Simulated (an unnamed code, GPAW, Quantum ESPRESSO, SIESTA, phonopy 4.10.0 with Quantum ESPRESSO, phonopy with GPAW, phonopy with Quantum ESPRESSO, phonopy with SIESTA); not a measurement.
**TlBiS3 (Pm-3m): modes at Γ in several programs**

Is this structure of TlBiS3 (Pm-3m) stable at the zone centre, and do the programs agree?

Main program and level: Quantum ESPRESSO 7.5; DFT LDA, scalar-relativistic, plane waves, JTH PAW pseudopotentials (first level).

The structure was built from a prototype and need not be the compound's stable phase.

## 1. Set-up

The structure is cubic, space group Pm-3m (No. 221). The conventional cell has a = 5.096 Å, b = 5.096 Å, c = 5.096 Å, α = 90.00°, β = 90.00°, γ = 90.00°. Tl has 12 S at 3.60 Å nearest. Nearest to Bi lie 6 S at 2.55 Å. Nearest to S lie 2 Bi at 2.55 Å. Farther neighbours and most contacts between anions are not listed.

Coordinates:

```cif
data_structure
_symmetry_space_group_name_H-M 'P 1'
_symmetry_Int_Tables_number 1
_cell_length_a 5.0960
_cell_length_b 5.0960
_cell_length_c 5.0960
_cell_angle_alpha 90.000
_cell_angle_beta 90.000
_cell_angle_gamma 90.000
_cell_volume 132.34
loop_
_atom_site_label
_atom_site_type_symbol
_atom_site_fract_x
_atom_site_fract_y
_atom_site_fract_z
_atom_site_occupancy
Tl1 Tl 0.00000 0.00000 0.00000 1
Bi2 Bi 0.50000 0.50000 0.50000 1
S3 S 0.50000 0.50000 0.00000 1
S4 S 0.50000 0.00000 0.50000 1
S5 S 0.00000 0.50000 0.50000 1
```

## 2. A probe with smearing

A cheap run with smearing and empty bands tells whether the crystal has a gap, which sets the smearing width and the k meshes later on.

This step: DFT LDA, scalar-relativistic, plane waves, PAW; PAW set soft_1 (unnamed code).

input.yaml reads:

```yaml
crystal:
  lattice:
    - [5.096, 0.0, 0.0]
    - [0.0, 5.096, 0.0]
    - [0.0, 0.0, 5.096]
  atoms:
    - { symbol: Tl, position: [0.0, 0.0, 0.0] }
    - { symbol: Bi, position: [0.5, 0.5, 0.5] }
    - { symbol: S, position: [0.5, 0.5, 0.0] }
    - { symbol: S, position: [0.5, 0.0, 0.5] }
    - { symbol: S, position: [0.0, 0.5, 0.5] }
kpoints:
  mp_grid: { grid: [4, 4, 4] }
hamiltonian:
  xc: lda
  pseudopotentials: { kind: paw, paw: { folder: soft_1 }, xc_functional: pbe }
scf:
  occupations: { method: gaussian, width: 0.1 }
output:
  forces: true
  stress: true
  eigenvalues: true
```

On the command line:

```bash
> dft run input.yaml --threads 4 --pin off --max-ram 9216MiB --backend cpu --events-out ev --progress --plain --runs-dir out
```

Numbers of over 12 decimals in the logs are rounded to 6 here.

Log:

```text
Engine: dft, aarch64-unknown-linux-gnu
Pseudopotentials: kind: paw
Pseudopotential: Tl, paw, valence charge 13, recommended cutoff 420 eV (normal), soft_1/Tl.paw
Pseudopotential: Bi, paw, valence charge 15, recommended cutoff 420 eV (normal), soft_1/Bi.paw
Pseudopotential: S, paw, valence charge 6, recommended cutoff 420 eV (normal), soft_1/S.paw
Functional definition: SPW92
  exchange = slater_x
  correlation = pw_c
Crystal: 5 atoms, lattice volume = 132.339 Å³
Basis set: ecut = 420 eV, 2553 PW (Γ)
Bands: 28, of which v1, the nominal top of the filled ones, is band 23 counted from 1 (22 counted from 0)
Symmetry: 48 space group operations
Space group: Pm-3m (ITA 221), of the structure as read, at distance tolerance 5.1e-5 Å
k-points: 10 of 64
Non-local potential: Tl, projectors of the file, l = 0: 2, l = 1: 2, l = 2: 2, l = 3: 1
Non-local potential: Bi, projectors of the file, l = 0: 2, l = 1: 2, l = 2: 2, l = 3: 1
[...]
--- Forces (eV/Å), atoms counted from 1 ---
  atom   1  Tl     0.00000000    -0.00000000     0.00000000
  atom   2  Bi     0.00000000    -0.00000000    -0.00000000
  atom   3  S      0.00000000    -0.00000000    -0.00000000
  atom   4  S      0.00000000     0.00000000     0.00000000
  atom   5  S      0.00000000     0.00000000    -0.00000000
  max |Σ_I F_I| component: 1.59e-29 eV/Å
--- Stress (GPa, compression-positive) ---
        0.516695       0.000000       0.000000
        0.000000       0.516695       0.000000
        0.000000       0.000000       0.516695
  P = ⅓ Tr σ = 0.5167 GPa (5.167 kbar)
--- Band table (eV; the first three rows and the last of 10) ---
  k-point 0: bands = [... 19 lower, 5.0117, 5.0117, 5.2291, 5.2291, 5.2291, 11.5342, 11.5342, 11.5342, ... 1 higher]
  k-point 1: bands = [... 19 lower, 4.8017, 5.0908, 5.2217, 5.2217, 5.6993, 9.8345, 10.8667, 10.8667, ... 1 higher]
  k-point 2: bands = [... 19 lower, 4.9634, 5.0118, 5.2911, 5.2911, 6.1080, 8.9829, 9.4202, 10.5300, ... 1 higher]
  k-point 9: bands = [... 19 lower, 4.9275, 6.3159, 6.3159, 6.3159, 7.6408, 7.6408, 7.6408, 8.6409, ... 1 higher]
[key lines of the parts left out:]
SCF converged after 8 iterations
Free energy (F): -25843.471246 eV
Fermi energy:    5.869776 eV
```

Run time: 0.76 s. Hardware: 4 threads of Arm Neoverse V2, shared host; peak memory 0.38 GiB.

Numbers from this step:

```yaml
pressure: 0.5167 GPa
volume_per_atom: 26.47 Å³
gap_on_the_k_mesh: 0 eV
```

No gap opens on this mesh, so smearing is kept; the start stands at 0.52 GPa.

## 3. The level's own cell, Quantum ESPRESSO LDA

A level has its own equilibrium cell, which is sought here; levels that aren't relaxed below take the first one's cell. Plane waves with JTH PAW potentials: the basis doesn't move with the atoms and converges with the cutoff.

This step: DFT LDA, scalar-relativistic, plane waves, JTH PAW pseudopotentials (Quantum ESPRESSO 7.5).

relax.py reads:

```python
import os
import numpy as np
from ase.io import read, write
from ase.calculators.espresso import Espresso, EspressoProfile
from ase.constraints import FixSymmetry
from ase.optimize import BFGS
from ase.filters import FrechetCellFilter

def calculator(label):
    return Espresso(profile=EspressoProfile(command='mpirun -n 4 pw.x -nk 4', pseudo_dir=os.path.abspath('pseudo')), directory=label,
                    pseudopotentials={'Tl': 'Tl.upf', 'Bi': 'Bi.upf', 'S': 'S.upf'}, kpts=(8, 8, 8),
                    input_data=dict(ecutwfc=54.0, ecutrho=270.0, occupations='smearing', smearing='fd', degauss=0.00735, conv_thr=1e-10,
                                    mixing_beta=0.7, electron_maxstep=200, tprnfor=True, tstress=True))

atoms = read('POSCAR')
atoms.set_constraint(FixSymmetry(atoms, symprec=1e-3))
atoms.calc = calculator('relax')
opt = BFGS(FrechetCellFilter(atoms), trajectory='relax.traj')
if not opt.run(fmax=0.002, steps=80):
    raise RuntimeError('relaxation not converged')
print('cell', atoms.cell.cellpar().round(4), 'volume per atom', round(atoms.get_volume() / len(atoms), 4))
```

POSCAR reads:

```
Tl Bi S 
 1.0000000000000000
     5.0960000000000001    0.0000000000000000    0.0000000000000000
     0.0000000000000000    5.0960000000000001    0.0000000000000000
     0.0000000000000000    0.0000000000000000    5.0960000000000001
 Tl  Bi  S  
   1   1   3
Direct
  0.0000000000000000  0.0000000000000000  0.0000000000000000
  0.5000000000000000  0.5000000000000000  0.5000000000000000
  0.5000000000000000  0.5000000000000000  0.0000000000000000
  0.5000000000000000  0.0000000000000000  0.5000000000000000
  0.0000000000000000  0.5000000000000000  0.5000000000000000
```

On the command line:

```bash
> python relax.py
```

Log:

```text
[clock times left out]
Step          Energy          fmax
BFGS:    0   -25713.118150        0.146199
BFGS:    1   -25713.119236        0.136771
BFGS:    2   -25713.128738        0.005674
BFGS:    3   -25713.128653        0.000025
cell [ 5.1279  5.1279  5.1279 90.     90.     90.    ] volume per atom 26.9677
```

The steps of the relaxation:

```
step  energy less that of the first step (eV)  volume (Å³)
   1                                   0.0000       132.34
   2                                  -0.0011       132.51
   3                                  -0.0106       134.94
   4                                  -0.0105       134.84
```

```csv
"conventional cell, symmetrised",before,after,change
a (Å),5.096,5.128,+0.6 %
b (Å),5.096,5.128,+0.6 %
c (Å),5.096,5.128,+0.6 %
volume (Å³/atom),26.47,26.97,+1.9 %
```

The relaxed structure:

```
Tl Bi S
1.0
     5.12788    0.00000    0.00000
     0.00000    5.12788    0.00000
     0.00000    0.00000    5.12788
Tl Bi S
1 1 3
Direct
  0.00000 0.00000 0.00000
  0.50000 0.50000 0.50000
  0.50000 0.50000 0.00000
  0.50000 0.00000 0.50000
  0.00000 0.50000 0.50000
```

Numbers from this step:

```
volume per atom : 26.97 Å³
```

The cutoff is raised for this step, since the stress converges more slowly than the forces and a low one would shrink the cell.

## 4. Displaced cells, Quantum ESPRESSO LDA (own cell)

At the zone centre all cells move alike, so single atoms of the unit cell are moved, by 0.03 Å along the few directions that symmetry leaves unlike.

forces.py reads:

```python
import os
import numpy as np
from ase.io import read, write
from ase.calculators.espresso import Espresso, EspressoProfile
from glob import glob

def calculator(label):
    return Espresso(profile=EspressoProfile(command='mpirun -n 4 pw.x -nk 4', pseudo_dir=os.path.abspath('pseudo')), directory=label,
                    pseudopotentials={'Tl': 'Tl.upf', 'Bi': 'Bi.upf', 'S': 'S.upf'}, kpts=(8, 8, 8),
                    input_data=dict(ecutwfc=40.0, ecutrho=200.0, occupations='smearing', smearing='fd', degauss=0.00735, conv_thr=1e-10,
                                    mixing_beta=0.7, electron_maxstep=200, tprnfor=True, tstress=False))

forces = []
for name in sorted(glob('POSCAR-*')):
    atoms = read(name, format='vasp')
    atoms.calc = calculator(name.replace('POSCAR', 'disp'))
    forces.append(atoms.get_forces())
    print(name, 'energy', round(atoms.get_potential_energy(), 6), 'eV  largest force', round(float(abs(forces[-1]).max()), 5), 'eV/A', flush=True)
np.save('forces.npy', np.array(forces))
```

POSCAR reads:

```
Tl Bi S 
 1.0000000000000000
     5.1278784000000011    0.0000000000000000    0.0000000000000000
     0.0000000000000000    5.1278784000000011    0.0000000000000000
     0.0000000000000000    0.0000000000000000    5.1278784000000011
 Tl  Bi  S  
   1   1   3
Direct
  0.0000000000000000  0.0000000000000000  0.0000000000000000
  0.5000000000000000  0.5000000000000000  0.5000000000000000
  0.5000000000000000  0.5000000000000000  0.0000000000000000
  0.5000000000000000  0.0000000000000000  0.5000000000000000
  0.0000000000000000  0.5000000000000000  0.5000000000000000
```

displace.py reads:

```python
import phonopy
from phonopy.interface.calculator import read_crystal_structure, write_supercells_with_displacements

cell, info = read_crystal_structure('POSCAR', interface_mode='vasp')
ph = phonopy.Phonopy(cell, supercell_matrix=[1, 1, 1], primitive_matrix='P')
ph.generate_displacements(distance=0.03)
write_supercells_with_displacements('vasp', ph.supercell, ph.supercells_with_displacements)
ph.save('phonopy_disp.yaml')
print(len(ph.supercells_with_displacements), 'displaced supercells of', len(ph.supercell), 'atoms')
```

On the command line:

```bash
> python displace.py
> python forces.py
```

Log:

```text
POSCAR-001 energy -25713.075587 eV  largest force 0.01459 eV/A
POSCAR-002 energy -25713.073321 eV  largest force 0.19488 eV/A
POSCAR-003 energy -25713.074027 eV  largest force 0.15134 eV/A
```

The largest force components lie between 0.015 and 0.19 eV/Å. The forces are taken at 40 Ry, well under the cutoff of the relaxation, so they carry a larger basis error.

## 5. Force constants by phonopy, Quantum ESPRESSO LDA (own cell)

Forces over shifts give the constants, symmetry fills in the rest, and the drift of the forces is removed so that the acoustic modes vanish at Γ.

phonons.py reads:

```python
import numpy as np
import phonopy

ph = phonopy.load('phonopy_disp.yaml', produce_fc=False, is_nac=False)
f = np.load('forces.npy')
ph.forces = f - f.mean(axis=1, keepdims=True)
ph.produce_force_constants()
ph.symmetrize_force_constants()
ph.run_qpoints([[0, 0, 0]])
print('THz', np.round(ph.qpoints.frequencies[0], 3))
ph.set_irreps([0, 0, 0], degeneracy_tolerance=0.05)
ph.show_irreps()
```

On the command line:

```bash
> python phonons.py
```

Log:

```text
THz [-3.32  -3.32  -3.32  -2.929 -2.929 -2.929 -0.697 -0.697 -0.697 -0.
  0.     0.     7.836  7.836  7.836]

-------------------------------
  Irreducible representations
-------------------------------
q-point: [0. 0. 0.]
Point group: m-3m
Point group at q-point: m-3m

Original rotation matrices:

     1         2         3         4         5         6
 --------  --------  --------  --------  --------  --------
  1  0  0  -1  0  0   0 -1  0   0  1  0  -1  0  0   1  0  0
  0  1  0   0 -1  0   1  0  0  -1  0  0   0 -1  0   0  1  0
  0  0  1   0  0 -1   0  0  1   0  0 -1   0  0  1   0  0 -1

     7         8         9        10        11        12
 --------  --------  --------  --------  --------  --------
  0  1  0   0 -1  0   1  0  0  -1  0  0   0 -1  0   0  1  0
 -1  0  0   1  0  0   0 -1  0   0  1  0  -1  0  0   1  0  0
  0  0  1   0  0 -1   0  0 -1   0  0  1   0  0 -1   0  0  1

    13        14        15        16        17        18
 --------  --------  --------  --------  --------  --------
 -1  0  0   1  0  0   0  1  0   0 -1  0   0  0  1   0  0 -1
  0  1  0   0 -1  0   1  0  0  -1  0  0   1  0  0  -1  0  0
  0  0 -1   0  0  1   0  0 -1   0  0  1   0  1  0   0 -1  0

    19        20        21        22        23        24
 --------  --------  --------  --------  --------  --------
  0  0  1   0  0 -1   0  0  1   0  0 -1   0  0  1   0  0 -1
  0 -1  0   0  1  0  -1  0  0   1  0  0   0  1  0   0 -1  0
  1  0  0  -1  0  0   0 -1  0   0  1  0  -1  0  0   1  0  0

    25        26        27        28        29        30
 --------  --------  --------  --------  --------  --------
  0  0 -1   0  0  1   0  0 -1   0  0  1   0  0 -1   0  0  1
  1  0  0  -1  0  0   0 -1  0   0  1  0  -1  0  0   1  0  0
  0 -1  0   0  1  0  -1  0  0   1  0  0   0  1  0   0 -1  0

    31        32        33        34        35        36
 --------  --------  --------  --------  --------  --------
  0  0 -1   0  0  1   0  1  0   0 -1  0   1  0  0  -1  0  0
[...]
37        38        39        40        41        42
 --------  --------  --------  --------  --------  --------
[...]
43        44        45        46        47        48
 --------  --------  --------  --------  --------  --------
[...]
Transformation matrix:

 1.000  0.000  0.000
 0.000  1.000  0.000
 0.000  0.000  1.000

Rotation matrices after transformation matrix:

     E         i        C4        S4       C4^2       sgh
 --------  --------  --------  --------  --------  --------
[...]
C4        S4       C4^2       sgh       C2        sgd
 --------  --------  --------  --------  --------  --------
[...]
C4^2       sgh       C2        sgd       C3        S6
 --------  --------  --------  --------  --------  --------
[...]
C2        sgd       C3        S6        C4        S4
 --------  --------  --------  --------  --------  --------
[...]
C3        S6        C2        sgd       C3        S6
 --------  --------  --------  --------  --------  --------
[...]
C4        S4        C3        S6        C4        S4
 --------  --------  --------  --------  --------  --------
[...]
0  1  0   0 -1  0   0  0  1   0  0 -1   0  0  1   0  0 -1
  1  0  0  -1  0  0   1  0  0  -1  0  0   0 -1  0   0  1  0

    C3        S6        C2        sgd       C3        S6
 --------  --------  --------  --------  --------  --------
  0 -1  0   0  1  0  -1  0  0   1  0  0   0 -1  0   0  1  0
  0  0  1   0  0 -1   0  0  1   0  0 -1   0  0 -1   0  0  1
 -1  0  0   1  0  0   0  1  0   0 -1  0   1  0  0  -1  0  0

    C2        sgd       C3        S6        C4        S4
 --------  --------  --------  --------  --------  --------
 -1  0  0   1  0  0   0  1  0   0 -1  0   1  0  0  -1  0  0
  0  0 -1   0  0  1   0  0 -1   0  0  1   0  0 -1   0  0  1
  0 -1  0   0  1  0  -1  0  0   1  0  0   0  1  0   0 -1  0

Character table:

  1 (  -3.320): T1u
    ( 3,   0.0) ( 3, 180.0) ( 1,   0.0) ( 1, 180.0) ( 1, 180.0) ( 1,   0.0)
    ( 1,   0.0) ( 1, 180.0) ( 1, 180.0) ( 1,   0.0) ( 1, 180.0) ( 1,   0.0)
    ( 1, 180.0) ( 1,   0.0) ( 1, 180.0) ( 1,   0.0) ( 0,   0.0) ( 0,   0.0)
    ( 1, 180.0) ( 1,   0.0) ( 0,   0.0) ( 0,   0.0) ( 1,   0.0) ( 1, 180.0)
    ( 0,   0.0) ( 0,   0.0) ( 1, 180.0) ( 1,   0.0) ( 0,   0.0) ( 0,   0.0)
    ( 1,   0.0) ( 1, 180.0) ( 0,   0.0) ( 0,   0.0) ( 1,   0.0) ( 1, 180.0)
    ( 0,   0.0) ( 0,   0.0) ( 1, 180.0) ( 1,   0.0) ( 0,   0.0) ( 0,   0.0)
    ( 1, 180.0) ( 1,   0.0) ( 0,   0.0) ( 0,   0.0) ( 1,   0.0) ( 1, 180.0)

  4 (  -2.929): T2u
    ( 3,   0.0) ( 3, 180.0) ( 1, 180.0) ( 1,   0.0) ( 1, 180.0) ( 1,   0.0)
    ( 1, 180.0) ( 1,   0.0) ( 1, 180.0) ( 1,   0.0) ( 1,   0.0) ( 1, 180.0)
    ( 1, 180.0) ( 1,   0.0) ( 1,   0.0) ( 1, 180.0) ( 0,   0.0) ( 0,   0.0)
    ( 1,   0.0) ( 1, 180.0) ( 0,   0.0) ( 0,   0.0) ( 1, 180.0) ( 1,   0.0)
    ( 0,   0.0) ( 0,   0.0) ( 1,   0.0) ( 1, 180.0) ( 0,   0.0) ( 0,   0.0)
    ( 1, 180.0) ( 1,   0.0) ( 0,   0.0) ( 0,   0.0) ( 1, 180.0) ( 1,   0.0)
    ( 0,   0.0) ( 0,   0.0) ( 1,   0.0) ( 1, 180.0) ( 0,   0.0) ( 0,   0.0)
    ( 1,   0.0) ( 1, 180.0) ( 0,   0.0) ( 0,   0.0) ( 1, 180.0) ( 1,   0.0)

  7 (  -0.697): T1u
[...]
10 (   0.000): T1u
[...]
13 (   7.836): T1u
    ( 3,   0.0) ( 3, 180.0) ( 1,   0.0) ( 1, 180.0) ( 1, 180.0) ( 1,   0.0)
    ( 1,   0.0) ( 1, 180.0) ( 1, 180.0) ( 1,   0.0) ( 1, 180.0) ( 1,   0.0)
    ( 1, 180.0) ( 1,   0.0) ( 1, 180.0) ( 1,   0.0) ( 0,   0.0) ( 0,   0.0)
    ( 1, 180.0) ( 1,   0.0) ( 0,   0.0) ( 0,   0.0) ( 1,   0.0) ( 1, 180.0)
    ( 0,   0.0) ( 0,   0.0) ( 1, 180.0) ( 1,   0.0) ( 0,   0.0) ( 0,   0.0)
    ( 1,   0.0) ( 1, 180.0) ( 0,   0.0) ( 0,   0.0) ( 1,   0.0) ( 1, 180.0)
    ( 0,   0.0) ( 0,   0.0) ( 1, 180.0) ( 1,   0.0) ( 0,   0.0) ( 0,   0.0)
    ( 1, 180.0) ( 1,   0.0) ( 0,   0.0) ( 0,   0.0) ( 1,   0.0) ( 1, 180.0)
```

Worked out from the results:

* highest optical zone-centre mode (no LO-TO term): 261.4 cm⁻¹
* lowest optical zone-centre mode: -110.7 cm⁻¹

No LO-TO term; unit eigenvectors of the mass-weighted matrix. The modes at Γ (shares of kinetic energy by element, %) (negative means imaginary):

| mode | frequency (cm⁻¹) | symmetry | Tl % | Bi % | S % |
| --- | --- | --- | --- | --- | --- |
| 1 | -110.7 | T1u | 3 | 11 | 86 |
| 2 | -110.7 | T1u | 3 | 11 | 86 |
| 3 | -110.7 | T1u | 3 | 11 | 86 |
| 4 | -97.7 | T2u | 0 | 0 | 100 |
| 5 | -97.7 | T2u | 0 | 0 | 100 |
| 6 | -97.7 | T2u | 0 | 0 | 100 |
| 7 | -23.3 | T1u | 57 | 37 | 6 |
| 8 | -23.3 | T1u | 57 | 37 | 6 |
| 9 | -23.3 | T1u | 57 | 37 | 6 |
| 10 | 0.0 | T1u | 40 | 41 | 19 |
| 11 | 0.0 | T1u | 40 | 41 | 19 |
| 12 | 0.0 | T1u | 40 | 41 | 19 |
| 13 | 261.4 | T1u | 0 | 11 | 89 |
| 14 | 261.4 | T1u | 0 | 11 | 89 |
| 15 | 261.4 | T1u | 0 | 11 | 89 |

Displacements in mode 1 (-110.7 cm⁻¹), the largest set to 1:
```
Tl1  0.00 -0.03 -0.10
Bi2  0.00 -0.06 -0.20
S3   0.00  0.32 -0.09
S4   0.00 -0.03  1.00
S5   0.00  0.32  1.00
```

Displacements in mode 9 (-23.3 cm⁻¹), the largest set to 1:
```
Tl1  0.00 -0.24  1.00
Bi2  0.00  0.19 -0.80
S3   0.00  0.05 -0.72
S4   0.00  0.17 -0.22
S5   0.00  0.05 -0.22
```

The lowest optical mode at Γ is imaginary, 111i cm⁻¹.

## 6. Forces on displaced atoms, GPAW LDA

Plane waves don't move with the atoms and converge with the cutoff; the PAW setups add fixed atomic parts.

This step: DFT LDA, scalar-relativistic, plane waves, GPAW PAW setups (GPAW 26.7.0).

forces.py reads:

```python
import os
import numpy as np
from ase.io import read, write
from gpaw import GPAW, PW, FermiDirac
from glob import glob
from ase.parallel import parprint, world

def calculator(label):
    return GPAW(mode=PW(500), xc='LDA', kpts={'size': (8, 8, 8), 'gamma': True}, occupations=FermiDirac(0.1),
                convergence={'forces': 1e-4, 'density': 1e-7}, maxiter=200, txt=label + '.txt')

forces = []
for name in sorted(glob('POSCAR-*')):
    atoms = read(name, format='vasp')
    atoms.calc = calculator(name.replace('POSCAR', 'disp'))
    forces.append(atoms.get_forces())
    parprint(name, 'energy', round(atoms.get_potential_energy(), 6), 'eV  largest force', round(float(abs(forces[-1]).max()), 5), 'eV/A', flush=True)
if world.rank == 0:
    np.save('forces.npy', np.array(forces))
```

POSCAR is that of step 4.

displace.py is that of step 4.

On the command line:

```bash
> python displace.py
> mpirun -n 4 gpaw python forces.py
```

Log:

```text
POSCAR-001 energy -21.478648 eV  largest force 0.01556 eV/A
POSCAR-002 energy -21.476489 eV  largest force 0.18846 eV/A
POSCAR-003 energy -21.47717 eV  largest force 0.14708 eV/A
```

Numbers from this step:

| Item | Value |
| --- | --- |
| net force left over, by displaced cell | 1.00e-5, 3.00e-5, 3.00e-5 eV/Å |

The largest force components lie between 0.016 and 0.19 eV/Å.

(Part 1 of 3 ends here.)

[Host names and launcher messages were left out of these logs when they were recorded.]

[Logs are printed without paths, hosts, clocks, repeated set-up lines and the standing remarks that a program may print on its own settings, such as how far it seeks lower states.]

[Hosts, paths, dates, database ids (printed as entryN), source tags and the programs' standing remarks are cut or masked in the printed files.]
